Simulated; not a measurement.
# The stack of 1T-ZrS2 under 1T-CaCl2, shifted by a third of the diagonal between two gates

How do the bands of the stack of 1T-ZrS2 under 1T-CaCl2, shifted by a third of the diagonal follow a displacement field between two gates?

Main program and level: unnamed code; plane-wave DFT, PBEsol-D3(BJ), built-in PAW.

**1. The structure**

The cell holds 6 atoms: 2 S, 1 Zr, 2 Cl and 1 Ca. Cell: a = 3.721 Å, b = 3.721 Å, c = 49.848 Å, α = 90.0°, β = 90.0°, γ = 120.0°. Regions: layer 1: 1T-ZrS2, 3 atoms (2 S and 1 Zr); layer 2: 1T-CaCl2, 3 atoms (2 Cl and 1 Ca). Vacuum lies along c.

**2. Relaxation**

The starting cell is a guess, so the in-plane lattice and the atoms are relaxed first, with the slab cut off from its images along the normal.

input.yaml reads:

```yaml
crystal:
  lattice:
    - [3.721226, 0.0, 0.0]
    - [-1.860613, 3.2226762492, 0.0]
    - [0.0, 0.0, 49.8481182938]
  atoms:
    - { symbol: S, position: [0.6666666667, 0.3333333333, 0.4052309433] }
    - { symbol: Zr, position: [0.0, 0.0, 0.4368349862] }
    - { symbol: S, position: [0.3333333333, 0.6666666667, 0.468439029] }
    - { symbol: Cl, position: [0.0, 0.0, 0.5296248893] }
    - { symbol: Ca, position: [0.3333333333, 0.6666666667, 0.5621969729] }
    - { symbol: Cl, position: [0.6666666667, 0.3333333333, 0.5947690567] }
  periodic: [true, true, false]
kpoints:
  mp_grid: { grid: [12, 12, 1] }
hamiltonian:
  xc: pbesol
  dispersion: d3bj
scf:
  occupations: { method: fermi_dirac, width: 0.05 }
  convergence: { dr2_threshold: 1.0e-09 }
relax:
  f_tol: 0.004
  max_steps: 90
  cell: {}
output:
  write_potential: true
  write_density: true
  volumetric_format: npy
```

The run is started by

```
$ dft run input.yaml --threads 4 --pin off --max-ram 6144MiB --backend cpu --events-out ev --progress --plain --runs-dir out
```

Numbers of over 12 decimals in the logs are rounded to 6 here.

Log:

```text
Warning: relax.cell: scf.convergence.dr2_threshold = 1e-9 eV is looser than the 1.58633926971e-10 eV advised for a relaxation that steers and ends on the stress (1e-10 eV for each atom of the cell: 6, times the square of relax.cell.stress_2d_tol = 0.05 N/m over 19.4 Å (the atoms' height at the walk's start and 5 Å past either face), 2.571e-2 GPa, over a crystal's default 0.05). What an SCF threshold leaves in a stress goes as its square root, and in the free energy as the threshold itself, and one threshold admits the most on a small cell: [figures from the program's tests cut] Set scf.convergence.dr2_threshold to 1.58633926971e-10 eV or tighter. [rest of the remark cut]
Engine: dft, x86_64-unknown-linux-gnu
Pseudopotentials: kind: paw
Pseudopotential: S, paw, valence charge 6, recommended cutoff 420 eV (normal), S.paw
Pseudopotential: Zr, paw, valence charge 12, recommended cutoff 420 eV (normal), Zr.paw
Pseudopotential: Cl, paw, valence charge 7, recommended cutoff 420 eV (normal), Cl.paw
Pseudopotential: Ca, paw, valence charge 10, recommended cutoff 420 eV (normal), Ca.paw
Functional definition: PBEsol
  exchange = pbesol_x
  correlation = pbesol_c
Crystal: 6 atoms, lattice volume = 597.794 Å³
Basis set: ecut = 420 eV, 11699 PW (Γ), exchange–correlation on 50×50×720 points (8 copies of the dense FFT grid, shifted against one another)
Bands: 30, of which v1, the nominal top of the filled ones, is band 24 counted from 1 (23 counted from 0)
Symmetry: 6 space group operations
Space group: P3m1 (ITA 156), of the structure as read, at distance tolerance 8.4e-5 Å
k-points: 19 of 144 (time reversal used)
Non-local potential: S, projectors of the file, l = 0: 2, l = 1: 2, l = 2: 2
Non-local potential: Zr, projectors of the file, l = 0: 3, l = 1: 2, l = 2: 2, l = 3: 2
Non-local potential: Cl, projectors of the file, l = 0: 2, l = 1: 2, l = 2: 2
Non-local potential: Ca, projectors of the file, l = 0: 3, l = 1: 2, l = 2: 2
PAW form: soft (Blöchl's): semilocal exchange-correlation on the pseudo side does not see the compensation charge
PAW frozen core: S, regenerated for the run's functional, and the local potential with it (the file was generated under x = pbe(κ = 0.804, μ = 0.219515), c = pbe(β = 0.066725))
PAW frozen core: Zr, regenerated for the run's functional, and the local potential with it (the file was generated under x = pbe(κ = 0.804, μ = 0.219515), c = pbe(β = 0.066725))
PAW frozen core: Cl, regenerated for the run's functional, and the local potential with it (the file was generated under x = pbe(κ = 0.804, μ = 0.219515), c = pbe(β = 0.066725))
PAW frozen core: Ca, regenerated for the run's functional, and the local potential with it (the file was generated under x = pbe(κ = 0.804, μ = 0.219515), c = pbe(β = 0.066725))
PAW one-centre angular grid: S, 110 points (default); XC on 64 Gauss nodes
PAW one-centre angular grid: Zr, 590 points (default); XC on 64 Gauss nodes
PAW one-centre angular grid: Cl, 110 points (default); XC on 64 Gauss nodes
PAW one-centre angular grid: Ca, 110 points (default); XC on 64 Gauss nodes
Initial density: superposition of atomic densities (neutral atoms: chi_scale 0, normalization atom), corrected by the library's trained network
Initial wavefunctions: pseudopotential atomic-orbital guess
Functional: x = pbesol(κ = 0.804, μ = 0.123457), c = pbesol(β = 0.046)
SCF iter   1: F=—  HF=-9826.293091 eV  |F-HF|=—  |Δ(HF+E_count)|=         —  Δρ=2.29e-3  dr2=6.49e-2  ethr=1.77e-3  ⟨swp⟩=25.1  Hψ=5582  notcnv=0  defer=2
preconditioner: auto → Resta (q_TF=auto, 1.792 Å⁻¹)  ε∞=2.1  [insulator: Δε(μ)=0.729 eV  Ē_g=8.372 eV  σ=0.050 eV  W_gap=1.00  n_scr=28 (ndim 8)  ℏωp=8.6 eV  f_vac=0.738  D(μ)=0.00/eV (n_scr^D=0)  ε∞_Penn≈2.1  vacuum switching on, ρ_ref=5.1e-3 e/Å³]
SCF iter   2: F=—  HF=-9826.283627 eV  |F-HF|=—  |Δ(HF+E_count)|=   9.46e-3  Δρ=1.10e-3  dr2=1.92e-2  ethr=1.35e-4  ⟨swp⟩=3.6  Hψ=1463  notcnv=0  defer=18
SCF iter   3: F=—  HF=-9826.280809 eV  |F-HF|=—  |Δ(HF+E_count)|=   2.82e-3  Δρ=5.68e-4  dr2=3.30e-3  ethr=3.99e-5  ⟨swp⟩=2.8  Hψ=1046  notcnv=0  defer=19
SCF iter   4: F=—  HF=-9826.280696 eV  |F-HF|=—  |Δ(HF+E_count)|=   1.13e-4  Δρ=2.49e-4  dr2=9.26e-4  ethr=6.87e-6  ⟨swp⟩=3.2  Hψ=1105  notcnv=0  defer=19
SCF iter   5: F=—  HF=-9826.280776 eV  |F-HF|=—  |Δ(HF+E_count)|=   8.03e-5  Δρ=1.36e-4  dr2=6.06e-4  ethr=1.93e-6  ⟨swp⟩=2.9  Hψ=875  notcnv=0  defer=19
SCF iter   6: F=—  HF=-9826.280758 eV  |F-HF|=—  |Δ(HF+E_count)|=   1.82e-5  Δρ=6.36e-5  dr2=2.68e-5  ethr=1.26e-6  ⟨swp⟩=2.3  Hψ=688  notcnv=0  defer=19
SCF iter   7: F=—  HF=-9826.280770 eV  |F-HF|=—  |Δ(HF+E_count)|=   1.21e-5  Δρ=1.52e-5  dr2=1.69e-6  ethr=5.57e-8  ⟨swp⟩=3.6  Hψ=1288  notcnv=0  defer=19
SCF iter   8: F=—  HF=-9826.280821 eV  |F-HF|=—  |Δ(HF+E_count)|=   5.13e-5  Δρ=3.82e-6  dr2=9.16e-8  ethr=3.51e-9  ⟨swp⟩=2.8  Hψ=1106  notcnv=0  defer=19
SCF iter   9: F=—  HF=-9826.280822 eV  |F-HF|=—  |Δ(HF+E_count)|=   1.27e-7  Δρ=1.45e-6  dr2=2.47e-8  ethr=1.91e-10  ⟨swp⟩=2.9  Hψ=1189  notcnv=0  defer=19
SCF iter  10: F=—  HF=-9826.280822 eV  |F-HF|=—  |Δ(HF+E_count)|=   1.23e-9  Δρ=4.80e-7  dr2=2.80e-9  ethr=5.15e-11  ⟨swp⟩=2.8  Hψ=1084  notcnv=0  defer=19
SCF iter  11: F=-9826.280822 eV  HF=-9826.280822 eV  |F-HF|=3.35e-10  |Δ(HF+E_count)|=   3.31e-9  Δρ=1.52e-7  dr2=1.96e-10  ethr=2.08e-12  ⟨swp⟩=11.7  Hψ=4438  notcnv=0
SCF 1 converged in 11 iterations: F = -9826.280822 eV  dr2 = 1.96e-10
  greatest PAW one-centre occupation: 0.996 electrons in one spin orbital (limit 2), on the Zr atom at site 1 (counted from 0), in its partial waves of l = 0
relax step   1: F+E_penalty+E_count = -9826.28082159 eV  Δ(F+E_penalty+E_count) = +0.000e0 eV  max|allowed force component| = 1.701e0 eV/Å  Δτ_max = 0.0000 Å  P = -4.438 N/m  Ω = 597.794 Å³  fix = [c, alpha, beta]  reactions: c -0.000 N/m  (11 SCF iters, accepted)
Crystal: 6 atoms, lattice volume = 593.870 Å³
Basis set: ecut = 420 eV, 11639 PW (Γ), exchange–correlation on 50×50×720 points (8 copies of the dense FFT grid, shifted against one another)
Initial density: handed on by an earlier stage of this run
Initial wavefunctions: those handed on with the density
iter 1 solved again at ethr=5.37e-4 eV; its pass at ethr=3.10e-3 eV (dr2=2.58e-1 eV) is discarded
SCF iter   1: F=—  HF=-9826.665364 eV  |F-HF|=—  |Δ(HF+E_count)|=         —  Δρ=3.66e-3  dr2=3.04e-1  ethr=5.37e-4  ⟨swp⟩=2.4  Hψ=4654  notcnv=0
[...]
SCF iter  11: F=—  HF=-9826.633306 eV  |F-HF|=—  |Δ(HF+E_count)|=   4.75e-9  Δρ=2.65e-7  dr2=1.55e-9  ethr=2.08e-12  ⟨swp⟩=12.1  Hψ=4702  notcnv=0
SCF iter  12: F=-9826.633306 eV  HF=-9826.633306 eV  |F-HF|=2.66e-10  |Δ(HF+E_count)|=  1.98e-10  Δρ=8.55e-8  dr2=1.01e-10  ethr=2.08e-12  ⟨swp⟩=9.6  Hψ=3667  notcnv=0
SCF 3 converged in 12 iterations: F = -9826.633306 eV  dr2 = 1.01e-10
relax step   3: F+E_penalty+E_count = -9826.63330622 eV  Δ(F+E_penalty+E_count) = -3.643e-2 eV  max|allowed force component| = 4.950e-2 eV/Å  Δτ_max = 0.1942 Å  P = +0.073 N/m  Ω = 596.763 Å³  energy of the carried Pulay correction = +9.783e-6 eV  fix = [c, alpha, beta]  reactions: c +0.000 N/m  (12 SCF iters, accepted)
[...]
relax step   4: F+E_penalty+E_count = -9826.63116710 eV  Δ(F+E_penalty+E_count) = +2.139e-3 eV  max|allowed force component| = 9.380e-2 eV/Å  Δτ_max = 0.1172 Å  P = +0.222 N/m  Ω = 597.876 Å³  energy of the carried Pulay correction = -7.805e-7 eV  fix = [c, alpha, beta]  (11 SCF iters, rejected (line search))
[...]
relax step   5: F+E_penalty+E_count = -9826.63584409 eV  Δ(F+E_penalty+E_count) = -2.538e-3 eV  max|allowed force component| = 2.184e-2 eV/Å  Δτ_max = 0.0527 Å  P = +0.055 N/m  Ω = 599.172 Å³  energy of the carried Pulay correction = -1.305e-5 eV  fix = [c, alpha, beta]  reactions: c +0.000 N/m  (10 SCF iters, accepted)
[...]
relax step   6: F+E_penalty+E_count = -9826.63592875 eV  Δ(F+E_penalty+E_count) = -8.466e-5 eV  max|allowed force component| = 4.388e-3 eV/Å  Δτ_max = 0.0105 Å  P = +0.003 N/m  Ω = 599.541 Å³  energy of the carried Pulay correction = -1.654e-5 eV  fix = [c, alpha, beta]  reactions: c +0.000 N/m  (10 SCF iters, accepted)
[...]
relax step   7: F+E_penalty+E_count = -9826.63593201 eV  Δ(F+E_penalty+E_count) = -3.262e-6 eV  max|allowed force component| = 2.848e-4 eV/Å  Δτ_max = 0.0016 Å  P = +0.004 N/m  Ω = 599.544 Å³  energy of the carried Pulay correction = -1.657e-5 eV  fix = [c, alpha, beta]  reactions: c +0.000 N/m  (8 SCF iters, accepted)
Initial wavefunctions: pseudopotential atomic-orbital guess (no wavefunctions were taken with the density)
iter 1 solved again at ethr=3.93e-6 eV; its pass at ethr=3.10e-3 eV (dr2=1.89e-3 eV) is discarded
SCF iter   1: F=—  HF=-9826.635855 eV  |F-HF|=—  |Δ(HF+E_count)|=         —  Δρ=3.00e-6  dr2=1.17e-8  ethr=3.93e-6  ⟨swp⟩=4.3  Hψ=7735  notcnv=0
eigensolver tolerance schedule: the retry pair's looser diagonalisation over-reported the residual by 160862.64 of it (diagonalisation noise at an unbounded share of the residual, at the tolerance the schedule requests for it); recorded, not acted on — ethr = c·dr2/N_el stays at c = 1.0e-1
preconditioner: auto → Resta (q_TF=auto, 1.791 Å⁻¹)  ε∞=2.0  [insulator: Δε(μ)=1.346 eV  Ē_g=8.769 eV  σ=0.050 eV  W_gap=1.00  n_scr=28 (ndim 8)  ℏωp=8.6 eV  f_vac=0.752  D(μ)=0.00/eV (n_scr^D=0)  ε∞_Penn≈2.0  vacuum switching on, ρ_ref=5.6e-3 e/Å³]
SCF iter   2: F=—  HF=-9826.635939 eV  |F-HF|=—  |Δ(HF+E_count)|=   8.42e-5  Δρ=1.69e-6  dr2=1.53e-8  ethr=2.44e-11  ⟨swp⟩=6.8  Hψ=2714  notcnv=0
SCF iter   3: F=—  HF=-9826.635943 eV  |F-HF|=—  |Δ(HF+E_count)|=   3.99e-6  Δρ=1.10e-6  dr2=1.83e-9  ethr=2.44e-11  ⟨swp⟩=2.1  Hψ=754  notcnv=0
SCF iter   4: F=—  HF=-9826.635947 eV  |F-HF|=—  |Δ(HF+E_count)|=   3.45e-6  Δρ=7.16e-7  dr2=1.20e-9  ethr=2.08e-12  ⟨swp⟩=19.1  Hψ=5201  notcnv=0
SCF iter   5: F=-9826.635952 eV  HF=-9826.635949 eV  |F-HF|=2.15e-6  |Δ(HF+E_count)|=   2.58e-6  Δρ=4.12e-7  dr2=4.22e-10  ethr=2.08e-12  ⟨swp⟩=9.9  Hψ=3549  notcnv=0
SCF 8 converged in 5 iterations: F = -9826.635952 eV  dr2 = 4.22e-10
relax step   8: F+E_penalty+E_count = -9826.63595164 eV  Δ(F+E_penalty+E_count) = -1.962e-5 eV  max|allowed force component| = 2.871e-4 eV/Å  Δτ_max = 0.0000 Å  P = +0.006 N/m  Ω = 599.544 Å³  fix = [c, alpha, beta]  reactions: c +0.000 N/m  stress off target by 5.90e-3 N/m on what of the cell is left free  SCF on the basis re-selected at this cell (its energy is not comparable with the rows above)  (5 SCF iters)
basis re-selected at this cell: Δ(F+E_penalty+E_count) = -1.962e-5 eV, ΔP = +0.002 N/m vs the last step (what re-selecting the basis moved, of the pressure what is left beyond the Pulay correction that the steps carried, after the strain that the cell walked since its last selection, with what the two solves' SCF thresholds leave and, on support functions, any second-order correction that the steps lacked; it is no m [...]
WARN: The input density's exchange-correlation potential varies sharply where the density is thin. Do not read a vacuum level from v_tot or v_xc, or from such a field of the output density. On a cell that repeats whose density bears no net charge and no dipole along the vacuum's axis use v_es (v_loc + v_h of the components); under efield.dipole_correction with no amplitude use v_es + v_field, which holds any external [...]
SCF converged after 5 iterations
Free energy (F): -9826.635952 eV
Harris-Foulkes:  -9826.635949 eV  (|F-HF|=2.15e-6)
Internal energy: -9826.635952 eV  (E = F + TS)
E sigma→0 (E₀):  -9826.635952 eV
Entropy (-TS):   -0.000000 eV (-0.000 meV/atom)
Fermi energy:    -5.876303 eV
--- Per-component energies (eV) ---
  E_band       = -933.701616
  E_kinetic    = 1149.106307
  E_local      = -155848.443987  (includes V_loc(G=0)·N_el)
  E_nonlocal   = 259.280923
  E_hartree    = 77218.658584
  E_xc         = -702.646440
  E_vxc        = -780.892531  (∫ρ·V_xc dr)
  E_paw        = -6188.239666  (= ΣΔE_a)
  E_vpaw       = -150.069130  (= ΣTr[D̂ρ^β])
  E_aug_tail   = 0.000207  (compensation charges beyond the density's cutoff)
  E_ewald      = 74286.356619
  E_disp       = -1.273776  (pairwise vdW)
  E_core_change = 0.565278  (= ΣΔE_core)
  E_smearing   = -0.000000  (= −TS)
  E_closure    = -0.000000  (closes the sum)
  Σ components = -9826.635952   (vs F -9826.635952, Δ=0.00e0)
--- Forces (eV/Å), atoms counted from 1 ---
  atom   1  S      0.00000000     0.00000000    -0.00008871
  atom   2  Zr    -0.00000000    -0.00000000     0.00028139
  atom   3  S     -0.00000000    -0.00000000    -0.00028626
  atom   4  Cl     0.00000000     0.00000000    -0.00011230
  atom   5  Ca     0.00000000     0.00000000     0.00009145
  atom   6  Cl    -0.00000000    -0.00000000     0.00011917
  max |Σ_I F_I| component: 4.74e-6 eV/Å
--- 2D stress c σ (N/m, compression-positive) ---
        0.005902      -0.000000      -0.000000
       -0.000000       0.005902       0.000000
       -0.000000       0.000000       0.000000
  P = ½ c Tr σ = 0.0059 N/m
--- Band table (eV; the first three rows and the last of 19) ---
  k-point 0: bands = [... 20 lower, -8.2469, -7.0147, -6.5317, -6.5317, -4.8735, -4.8735, -3.7382, -1.8192, ... 2 higher]
  k-point 1: bands = [... 20 lower, -8.2925, -7.0017, -6.8725, -6.7330, -4.7828, -4.6259, -3.6370, -1.8975, ... 2 higher]
  k-point 2: bands = [... 20 lower, -8.4095, -7.8367, -7.0992, -6.7059, -4.7852, -4.1427, -3.4075, -2.2187, ... 2 higher]
  k-point 18: bands = [... 20 lower, -9.1237, -8.1567, -8.0954, -7.8500, -4.2928, -3.3188, -3.3144, -1.4968, ... 2 higher]
  the weakly bound empty levels are not read free of the cell's end (no_gap_told)
--- Relaxed structure (7 steps of the walk, 6 accepted, 1 SCFs on fresh bases) ---
  F+E_penalty+E_count = -9826.63595164 eV   max|allowed force component| = 2.871e-4 eV/Å   (the final SCF, on the basis selected at the relaxed cell)
  cell:  # Å, volume = 599.5442 Å³
    - [3.726670, 4.0292600903515555e-19, 0]
    - [-1.863335, 3.227391, 0]
    - [0, 0, 49.8481182938]
  atoms:
    - { symbol: S, position: [0.666667, 0.333333, 0.413334] }
    - { symbol: Zr, position: [-4.496881877548176e-18, 0, 0.441371] }
    - { symbol: S, position: [0.333333, 0.666667, 0.469319] }
    - { symbol: Cl, position: [2.9189253232996826e-18, 0, 0.526681] }
    - { symbol: Ca, position: [0.333333, 0.666667, 0.557619] }
    - { symbol: Cl, position: [0.666667, 0.333333, 0.588771] }
```

Wall time 58 s (4 threads of Intel Xeon Platinum 8488C (Sapphire Rapids), shared host); peak memory 1.1 GiB.

Step by step:

| step | energy less that of the first step (eV) | largest force component (eV/Å) | volume (Å³) |
| --- | --- | --- | --- |
| 1 | 0.0000 | 1.7005 | 597.79 |
| 2 | -0.3161 | 0.3067 | 593.87 |
| 3 | -0.3525 | 0.0495 | 596.76 |
| 4 | -0.3503 | 0.0938 | 597.88 |
| 5 | -0.3550 | 0.0218 | 599.17 |
| 6 | -0.3551 | 0.0044 | 599.54 |
| 7 | -0.3551 | 0.0003 | 599.54 |
| 8* | -0.3551 | 0.0003 | 599.54 |

Relaxation steps marked * repeat the geometry before them on a plane-wave basis chosen anew for their cell, so energy and pressure can jump there. Relaxation step 4 was tried and not accepted.

The run keeps the 6 symmetry operations that it works with, so distortions that break them were not tested.

```
cell as run  before  after  change
      a (Å)   3.721  3.727  +0.1 %
      b (Å)   3.721  3.727  +0.1 %
```

The atoms that moved most (Å, along periodic axes as changes of fractional coordinates times the final cell, across vacuum about the mean position):

```
atom     dx     dy      dz  length
  S1  0.000  0.000   0.404   0.404
 Cl6  0.000  0.000  -0.299   0.299
 Ca5  0.000  0.000  -0.228   0.228
 Zr2  0.000  0.000   0.226   0.226
 Cl4  0.000  0.000  -0.147   0.147
  S3  0.000  0.000   0.044   0.044
```

Final coordinates:

```xyz
6
Lattice="3.7267 0.0000 0.0000 -1.8633 3.2274 0.0000 0.0000 0.0000 49.8481" Properties=species:S:1:pos:R:3
S     1.8633    1.0758   20.6039
Zr    0.0000    0.0000   22.0015
S     0.0000    2.1516   23.3947
Cl    0.0000    0.0000   26.2541
Ca    0.0000    2.1516   27.7963
Cl    1.8633    1.0758   29.3492
```

The lattice constant a goes from 3.721 to 3.727 Å.

(Part 1 of 3 ends here.)

[Logs are printed without paths, hosts, clocks, repeated set-up lines and the standing remarks that a program may print on its own settings, such as how far it seeks lower states.]

[Hosts, paths, dates, database ids (printed as entryN), source tags and the programs' standing remarks are cut or masked in the printed files.]

[Maps of the electrostatic potential energy from the program leave out the sawtooth potential of an applied field or a dipole correction, so their vacuum need not be flat; planar profiles and work functions include it.]
